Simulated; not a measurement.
# What other settings do to the phonons of KRbPdC2 (built on the sites of a database entry of Rb2PdC2)

Aim: a phonon run on KRbPdC2 (built on the sites of a database entry of Rb2PdC2) at the usual settings, then tests of other inputs against it.

Method: DFT PBEsol, scalar-relativistic, plane waves, PAW.

The structure was built from a prototype and need not be the compound's stable phase.

### 1. Starting point

It takes space group P3m1 (No. 156, trigonal). The conventional cell has a = 5.215 Å, b = 5.215 Å, c = 5.239 Å, α = 90.00°, β = 90.00°, γ = 120.00°. Rb has 6 C at 3.05 to 3.50 Å and 3 Pd at 3.35 Å nearest. Nearest to K lie 6 C at 3.06 to 3.51 Å and 3 Pd at 3.34 Å. Nearest to Pd lie 4 C at 1.98 to 3.26 Å and 3 K at 3.34 Å and 3 Rb at 3.35 Å. Nearest to C lie 1 C at 1.27 Å and 2 Pd at 1.99 to 3.25 Å and 3 Rb at 3.05 Å and 3 K at 3.51 Å. Nearest to C lie 1 C at 1.27 Å and 2 Pd at 1.98 to 3.26 Å and 3 K at 3.06 Å and 3 Rb at 3.50 Å. Farther neighbours are not listed.

### 2. Modes at Γ

The cell comes from relaxations at this level that are not shown. The zone centre comes first: it holds the modes that light can see, as far as symmetry allows. The response to a homogeneous field gives the Born charges and the dielectric tensor.

Input file input.yaml:

```yaml
crystal:
  lattice:
    - [5.2148474285, 0.0, 0.0]
    - [-2.6074237142, 4.5161903499, 0.0]
    - [0.0, 0.0, 5.2390560334]
  atoms:
    - { symbol: Rb, position: [0.3333333333, 0.6666666667, 0.2804376921] }
    - { symbol: K, position: [0.6666666667, 0.3333333333, 0.7232373603] }
    - { symbol: Pd, position: [0.0, 0.0, -0.001957735] }
    - { symbol: C, position: [0.0, 0.0, 0.3780212661] }
    - { symbol: C, position: [0.0, 0.0, 0.6202614166] }
kpoints:
  mp_grid: { grid: [6, 6, 4] }
hamiltonian:
  xc: pbesol
scf:
  occupations: { method: fixed }
output:
  eigenvalues: true
phonons:
  method: dfpt
  dielectric: true
  rigid_motions: translations
```

On the command line:

```bash
$ dft run input.yaml --threads 8 --pin off --max-ram 14336MiB --backend cpu --events-out ev --progress --plain --runs-dir out
```

Numbers of over 12 decimals in the logs are rounded to 6 here.

Log:

```text
Engine: dft, aarch64-unknown-linux-gnu
Pseudopotentials: kind: paw
Pseudopotential: Rb, paw, valence charge 9, recommended cutoff 420 eV (normal), Rb.paw
Pseudopotential: K, paw, valence charge 9, recommended cutoff 420 eV (normal), K.paw
Pseudopotential: Pd, paw, valence charge 18, recommended cutoff 420 eV (normal), Pd.paw
Pseudopotential: C, paw, valence charge 4, recommended cutoff 420 eV (normal), C.paw
Functional definition: PBEsol
  exchange = pbesol_x
  correlation = pbesol_c
Crystal: 5 atoms, lattice volume = 123.386 Å³
Basis set: ecut = 420 eV, 2411 PW (Γ), exchange–correlation on 72×72×72 points (8 copies of the dense FFT grid, shifted against one another)
Bands: 27, of which v1, the nominal top of the filled ones, is band 22 counted from 1 (21 counted from 0)
Symmetry: 6 space group operations
k-points: 47 of 144 (irreducible under 2 space group operations, time reversal used)
Non-local potential: Rb, projectors of the file, l = 0: 3, l = 1: 2, l = 2: 2
Non-local potential: K, projectors of the file, l = 0: 3, l = 1: 2, l = 2: 2
Non-local potential: Pd, projectors of the file, l = 0: 2, l = 1: 2, l = 2: 2, l = 3: 1
Non-local potential: C, projectors of the file, l = 0: 2, l = 1: 2, l = 2: 1
PAW form: soft (Blöchl's): semilocal exchange-correlation on the pseudo side does not see the compensation charge
PAW frozen core: Rb, regenerated for the run's functional, and the local potential with it (the file was generated under x = pbe(κ = 0.804, μ = 0.219515), c = pbe(β = 0.066725))
PAW frozen core: K, regenerated for the run's functional, and the local potential with it (the file was generated under x = pbe(κ = 0.804, μ = 0.219515), c = pbe(β = 0.066725))
PAW frozen core: Pd, regenerated for the run's functional, and the local potential with it (the file was generated under x = pbe(κ = 0.804, μ = 0.219515), c = pbe(β = 0.066725))
PAW frozen core: C, regenerated for the run's functional, and the local potential with it (the file was generated under x = pbe(κ = 0.804, μ = 0.219515), c = pbe(β = 0.066725))
PAW one-centre angular grid: Rb, 110 points (default); XC on 64 Gauss nodes
PAW one-centre angular grid: K, 110 points (default); XC on 64 Gauss nodes
PAW one-centre angular grid: Pd, 590 points (default); XC on 64 Gauss nodes
PAW one-centre angular grid: C, 110 points (default); XC on 64 Gauss nodes
Initial density: superposition of atomic densities (neutral atoms: chi_scale 0, normalization atom), corrected by the library's trained network
Initial wavefunctions: pseudopotential atomic-orbital guess
Functional: x = pbesol(κ = 0.804, μ = 0.123457), c = pbesol(β = 0.046)
SCF iter   1: F=—  HF=-12132.686981 eV  |F-HF|=—  |Δ(HF+E_count)|=         —  Δρ=5.52e-3  dr2=5.73e-2  ethr=1.77e-3  ⟨swp⟩=4.8  Hψ=4824  notcnv=0  defer=141
preconditioner: auto → Resta (q_TF=auto, 2.298 Å⁻¹)  ε∞=4.1  [insulator: Δε(μ)=1.306 eV  Ē_g=10.655 eV  n_scr=20 (ndim 8)  ℏωp=18.9 eV  f_vac=0.136  ε∞_Penn≈4.1]
SCF iter   2: F=—  HF=-12132.675504 eV  |F-HF|=—  |Δ(HF+E_count)|=   1.15e-2  Δρ=2.23e-3  dr2=7.25e-3  ethr=1.30e-4  ⟨swp⟩=2.0  Hψ=2114  notcnv=0  defer=141
SCF iter   3: F=—  HF=-12132.674745 eV  |F-HF|=—  |Δ(HF+E_count)|=   7.59e-4  Δρ=1.06e-3  dr2=2.05e-3  ethr=1.65e-5  ⟨swp⟩=2.0  Hψ=1739  notcnv=0  defer=141
SCF iter   4: F=—  HF=-12132.674586 eV  |F-HF|=—  |Δ(HF+E_count)|=   1.59e-4  Δρ=4.01e-4  dr2=2.19e-4  ethr=4.67e-6  ⟨swp⟩=2.0  Hψ=1578  notcnv=0  defer=141
SCF iter   5: F=—  HF=-12132.674686 eV  |F-HF|=—  |Δ(HF+E_count)|=   1.00e-4  Δρ=1.12e-4  dr2=2.45e-5  ethr=4.97e-7  ⟨swp⟩=2.4  Hψ=1956  notcnv=0  defer=141
SCF iter   6: F=—  HF=-12132.674696 eV  |F-HF|=—  |Δ(HF+E_count)|=   1.01e-5  Δρ=7.52e-5  dr2=1.14e-5  ethr=5.57e-8  ⟨swp⟩=2.0  Hψ=1879  notcnv=0  defer=67
SCF iter   7: F=—  HF=-12132.674700 eV  |F-HF|=—  |Δ(HF+E_count)|=   3.99e-6  Δρ=1.84e-5  dr2=5.68e-7  ethr=2.58e-8  ⟨swp⟩=2.0  Hψ=1827  notcnv=0  defer=51
SCF iter   8: F=—  HF=-12132.674697 eV  |F-HF|=—  |Δ(HF+E_count)|=   3.27e-6  Δρ=4.43e-6  dr2=5.13e-8  ethr=1.29e-9  ⟨swp⟩=2.0  Hψ=1973  notcnv=0  defer=47
SCF iter   9: F=—  HF=-12132.674697 eV  |F-HF|=—  |Δ(HF+E_count)|=   7.20e-8  Δρ=1.39e-6  dr2=4.75e-9  ethr=1.17e-10  ⟨swp⟩=2.0  Hψ=1818  notcnv=0  defer=47
SCF iter  10: F=—  HF=-12132.674697 eV  |F-HF|=—  |Δ(HF+E_count)|=   4.32e-9  Δρ=4.40e-7  dr2=3.95e-10  ethr=1.08e-11  ⟨swp⟩=2.0  Hψ=1950  notcnv=0  defer=47
SCF iter  11: F=-12132.674697 eV  HF=-12132.674697 eV  |F-HF|=5.82e-11  |Δ(HF+E_count)|=  5.84e-10  Δρ=1.98e-7  dr2=7.43e-11  ethr=1.00e-12  ⟨swp⟩=13.9  Hψ=9234  notcnv=0
SCF 1 converged in 11 iterations: F = -12132.674697 eV  dr2 = 7.43e-11
  greatest PAW one-centre occupation: 0.999 electrons in one spin orbital (limit 2), on the Pd atom at site 2 (counted from 0), in its partial waves of l = 0
DFPT response loops at Γ: preconditioner auto → Resta (q_TF=auto, 2.298 Å⁻¹)  ε∞=6.5 (no band partly filled); β = 1.00, the filter's whole step (`scf.mixing.beta` (0.50) is not read by the response loops at its default; to damp them type it under 1.00, their step now; it binds the ground state too); Broyden in place of MSR1
── the response to a field inside a basis, on 14×14×12 k-points: an SCF that follows is theirs, and a resumed run solves both again ──
Bands: 23, of which v1, the nominal top of the filled ones, is band 22 counted from 1 (21 counted from 0)
k-points: 630 of 2352 (irreducible under 2 space group operations, time reversal used)
Initial density: handed on by an earlier stage of this run
Initial wavefunctions: pseudopotential atomic-orbital guess (no wavefunctions were taken with the density)
Eigensolver: Dense (630 Hₖ)
SCF iter   1: F=—  HF=-12132.676738 eV  |F-HF|=—  |Δ(HF+E_count)|=         —  Δρ=5.51e-4  dr2=4.14e-4  ethr=1.00e-1
preconditioner: auto → Resta (q_TF=auto, 2.298 Å⁻¹)  ε∞=5.4  [insulator: Δε(μ)=1.528 eV  Ē_g=9.054 eV  n_scr=20 (ndim 8)  ℏωp=18.9 eV  f_vac=0.127  ε∞_Penn≈5.4]
SCF iter   2: F=—  HF=-12132.676682 eV  |F-HF|=—  |Δ(HF+E_count)|=   5.60e-5  Δρ=3.05e-4  dr2=9.52e-5  ethr=9.40e-7
SCF iter   3: F=—  HF=-12132.676667 eV  |F-HF|=—  |Δ(HF+E_count)|=   1.53e-5  Δρ=1.29e-4  dr2=1.02e-5  ethr=2.16e-7
SCF iter   4: F=—  HF=-12132.676666 eV  |F-HF|=—  |Δ(HF+E_count)|=   9.76e-7  Δρ=1.64e-5  dr2=4.10e-7  ethr=2.31e-8
SCF iter   5: F=-12132.676666 eV  HF=-12132.676666 eV  |F-HF|=3.22e-8  |Δ(HF+E_count)|=   5.77e-8  Δρ=4.38e-6  dr2=3.73e-8  ethr=9.31e-10
SCF 1 converged in 5 iterations: F = -12132.676666 eV  dr2 = 3.73e-8
DFPT response loops at Γ: preconditioner auto → Resta (q_TF=auto, 2.298 Å⁻¹)  ε∞=6.2 (no band partly filled); β = 1.00, the filter's whole step (`scf.mixing.beta` (0.50) is not read by the response loops at its default; to damp them type it under 1.00, their step now; it binds the ground state too); Broyden in place of MSR1
WARN: field response: inside a basis, on 14×14×12 points, no mesh in reach settles it: take ε∞, Z* and everything formed from them with what they may err, as stated (eps_inf_uncertainty, zstar_uncertainty_e), and compare with field_mesh: kpoints on a denser kpoints.mp_grid
WARN: field response: ε∞ stands inside a basis, on 14×14×12 points; the force constants stand on the 6×6×4 k-mesh, whose period is 9.33 times the interband length at k = (0.0000, -0.5000, -0.5000), direct gap 1.452 eV, under 14: take them and everything formed from them as unconverged, and compare with a denser kpoints.mp_grid
SCF converged after 11 iterations
Free energy (F): -12132.674697 eV
Harris-Foulkes:  -12132.674697 eV  (|F-HF|=5.82e-11)
Internal energy: -12132.674697 eV  (E = F + TS)
E sigma→0 (E₀):  -12132.674697 eV
Fermi energy:    5.267887 eV
--- Per-component energies (eV) ---
  E_band       = -552.522556
  E_kinetic    = 1135.970968
  E_local      = -4917.352313  (includes V_loc(G=0)·N_el)
  E_nonlocal   = 462.339742
  E_hartree    = 1902.583043
  E_xc         = -524.416729
  E_vxc        = -627.780189  (∫ρ·V_xc dr)
  E_paw        = -7206.259549  (= ΣΔE_a)
  E_vpaw       = -410.867196  (= ΣTr[D̂ρ^β])
  E_aug_tail   = 0.000197  (compensation charges beyond the density's cutoff)
  E_ewald      = -2986.116338
  E_core_change = 0.576281  (= ΣΔE_core)
  E_smearing   = -0.000000  (= −TS)
  E_closure    = 0.000000  (closes the sum)
  Σ components = -12132.674697   (vs F -12132.674697, Δ=0.00e0)
--- Band table (eV; the first three rows and the last of 47) ---
  k-point 0: bands = [... 18 lower, 3.2887, 3.7775, 4.0978, 4.0978, 9.2340, 9.3511, 10.4122, 10.4122, ... 1 higher]
  k-point 1: bands = [... 18 lower, 4.0846, 4.0846, 4.3617, 4.3617, 8.7834, 8.7834, 9.0360, 9.9037, ... 1 higher]
  k-point 2: bands = [... 18 lower, 4.0845, 4.0845, 5.2679, 5.2679, 7.7088, 7.7088, 8.9822, 9.8881, ... 1 higher]
  k-point 46: bands = [... 18 lower, 4.1005, 4.2642, 4.3904, 4.6509, 7.5782, 8.4585, 9.2797, 10.1562, ... 1 higher]
--- Phonons (Γ-DFPT): 10 representative perturbations + reference, on 47 of 144 k-points (Σ response iterations 33) ---
  k mesh reduced under 2 symmetry operations, with k and −k counted as one. Each operation leaves every solved perturbation unchanged. A smaller set is not considered because the run solves the response to a homogeneous field
  ASR residual: 2.073e-4 → 0.000e0 eV/Å²; symmetrization residual: 4.809e-6 eV/Å²
  ASR residual per site (eV/Å²): 7.40e-5 1.20e-5 2.07e-4 2.00e-4 1.45e-4
  Γ frequencies (cm⁻¹): 0.00 0.00 0.00 43.02 82.98 98.36 98.36 113.08 113.08 301.02 301.02 352.50 352.50 528.07 1842.70
  ε∞ (high-frequency dielectric tensor):
        3.613367    -0.000000     0.000000
       -0.000000     3.613367     0.000000
        0.000000     0.000000     8.847794
  ε⁰ (static dielectric tensor: ions relaxed, cell fixed):
        6.377527     0.000000     0.000000
        0.000000     6.377527     0.000000
        0.000000     0.000000    21.338095
  ε⁰ − ε∞ (ionic part):
        2.764160     0.000000     0.000000
        0.000000     2.764160     0.000000
        0.000000     0.000000    12.490301
  softest optical mode at Γ: 43.02 cm⁻¹; the repairs (sum rule, projections) moved no ω² at Γ by more than (2.48 cm⁻¹)²
  Born effective charges Z* (e; rows j = field, columns β = displacement):
    site 0:
         1.18328   -0.00000    0.00000
         0.00000    1.18328    0.00000
         0.00000    0.00000    0.96138
    site 1:
         1.21286   -0.00000    0.00000
        -0.00000    1.21286    0.00000
         0.00000    0.00000    0.99672
    site 2:
        -0.98138    0.00000    0.00000
         0.00000   -0.98138   -0.00000
         0.00000    0.00000   -2.72540
    site 3:
        -0.71693    0.00000   -0.00000
         0.00000   -0.71693   -0.00000
        -0.00000   -0.00000    0.47699
    site 4:
        -0.69783   -0.00000   -0.00000
        -0.00000   -0.69783   -0.00000
        -0.00000   -0.00000    0.29031
  Z* charge neutrality: 4.221e-3 e pre-enforcement
  solved inside a basis spanned on kpoints, on 14×14×12 k-points, which do not settle them: ε∞ is read to err by 7.2e-2, Z* by 2.8e-2 e (field_mesh: kpoints solves on kpoints); Z* is corrected for what the basis lacks
  optical modes at Γ without the LO–TO term, one row a degenerate level:
      ω (cm⁻¹)  modes    IR ((D/Å)²/amu)
         43.02      1             1.2675
         82.98      1             0.2213
         98.36      2             0.4039
        113.08      2             3.1006
        301.02      2             3.1603
        352.50      2             0.0900
        528.07      1             1.5238
       1842.70      1             0.0323
  optical modes at Γ + LO–TO along q̂ = [1.0000, 0.0000, 0.0000]:
      ω (cm⁻¹)  modes    IR ((D/Å)²/amu)
         43.02      1             1.2675
         82.98      1             0.2213
         98.36      1             0.2020
         99.68      1             0.0139
        113.08      1             1.5503
        141.72      1             1.3958
        301.02      1             1.5802
        314.49      1             1.8769
[...]
optical modes at Γ + LO–TO along q̂ = [0.0000, 1.0000, 0.0000]:
      ω (cm⁻¹)  modes    IR ((D/Å)²/amu)
[...]
352.50      1             0.0450
        352.94      1             0.0909
        528.07      1             1.5238
       1842.70      1             0.0323
  optical modes at Γ + LO–TO along q̂ = [0.0000, 0.0000, 1.0000]:
      ω (cm⁻¹)  modes    IR ((D/Å)²/amu)
         63.13      1             0.8606
         87.34      1             0.5960
         98.36      2             0.4039
        113.08      2             3.1006
        301.02      2             3.1603
        352.50      2             0.0900
        530.91      1             1.5558
       1842.72      1             0.0324
```

Wall time 1.8 min (8 threads of Arm Neoverse V2, shared host); peak memory 4.1 GiB; 13 min of CPU time.

In the SCF lines HF is the Harris–Foulkes energy and dr2 the Hartree energy of the density residual, in eV; the loop may stop once dr2 is under the threshold and the program's other checks hold. Hψ counts applications of the Hamiltonian.

A gap read on the k-mesh alone can miss the band edges.

This step gave:

| Item | Value |
| --- | --- |
| gap on the k-mesh | 1.436 eV |
| volume per atom | 24.68 Å³ |
| sum-rule residual before enforcement | 2.07e-4 eV/Å² |
| miss of the charge sum rule | 0.004221 e |
| estimated error of the dielectric tensor | 0.07226 |
| estimated error of the Born charges | 0.02816 e |
| point group | 3m |
| highest optical mode at the zone centre (no LO-TO term) | 1843 cm⁻¹ |
| lowest optical zone-centre mode | 43.02 cm⁻¹ |
| mean high-frequency dielectric constant | 5.358 |
| largest Born charge (third of the trace) | -1.563 e |
| mean static dielectric constant | 11.36 |
| top of the zone-centre spectrum with the field | 1843 cm⁻¹ |

Without the LO-TO term. Patterns of degenerate modes are one choice out of their space. Modes at Γ, with each element's share of the kinetic energy:

```csv
mode,frequency (cm⁻¹),symmetry,Rb %,K %,Pd %,C %
1,0.0,acoustic,34,15,42,9
2,0.0,acoustic,34,15,42,9
3,0.0,acoustic,34,15,42,9
4,43.0,A1,42,10,39,9
5,83.0,A1,25,75,0,0
6,98.4,E,64,16,18,2
7,98.4,E,64,16,18,2
8,113.1,E,1,67,30,1
9,113.1,E,1,67,30,1
10,301.0,E,1,1,10,88
11,301.0,E,1,1,10,88
12,352.5,E,1,0,0,99
13,352.5,E,1,0,0,99
14,528.1,A1,0,0,19,81
15,1842.7,A1,0,0,0,100
```

Displacements in mode 4 (43.0 cm⁻¹), the largest set to 1:
```
Rb1  0.00  0.00  1.00
K2   0.00  0.00  0.72
Pd3  0.00  0.00 -0.87
C4   0.00  0.00 -0.89
C5   0.00  0.00 -0.89
```

Displacements in mode 11 (301.0 cm⁻¹), the largest set to 1:
```
Rb1  0.00 -0.04  0.00
K2   0.00 -0.06  0.00
Pd3  0.00 -0.14  0.00
C4   0.00  0.71  0.00
C5   0.00  1.00  0.00
```

Before it was imposed, the acoustic sum rule was missed by 2.1e-4 eV/Å² and the charge sum rule by 0.0042 e. Small misses are needed for a sound result but don't prove that mesh and cutoff are converged. The lowest optical mode is real, 43.0 cm⁻¹.

The log warns of the k mesh: “the force constants stand on the 6×6×4 k-mesh, whose period is 9.33 times the interband length at k = (0.0000, -0.5000, -0.5000), direct gap 1.452 eV, under 14: take them and everything formed from them as unconverged”.

(Continued in part 2 of 3.)

[Logs are printed without paths, hosts, clocks, repeated set-up lines and the standing remarks that a program may print on its own settings, such as how far it seeks lower states.]

[Hosts, paths, dates, database ids (printed as entryN), source tags and the programs' standing remarks are cut or masked in the printed files.]
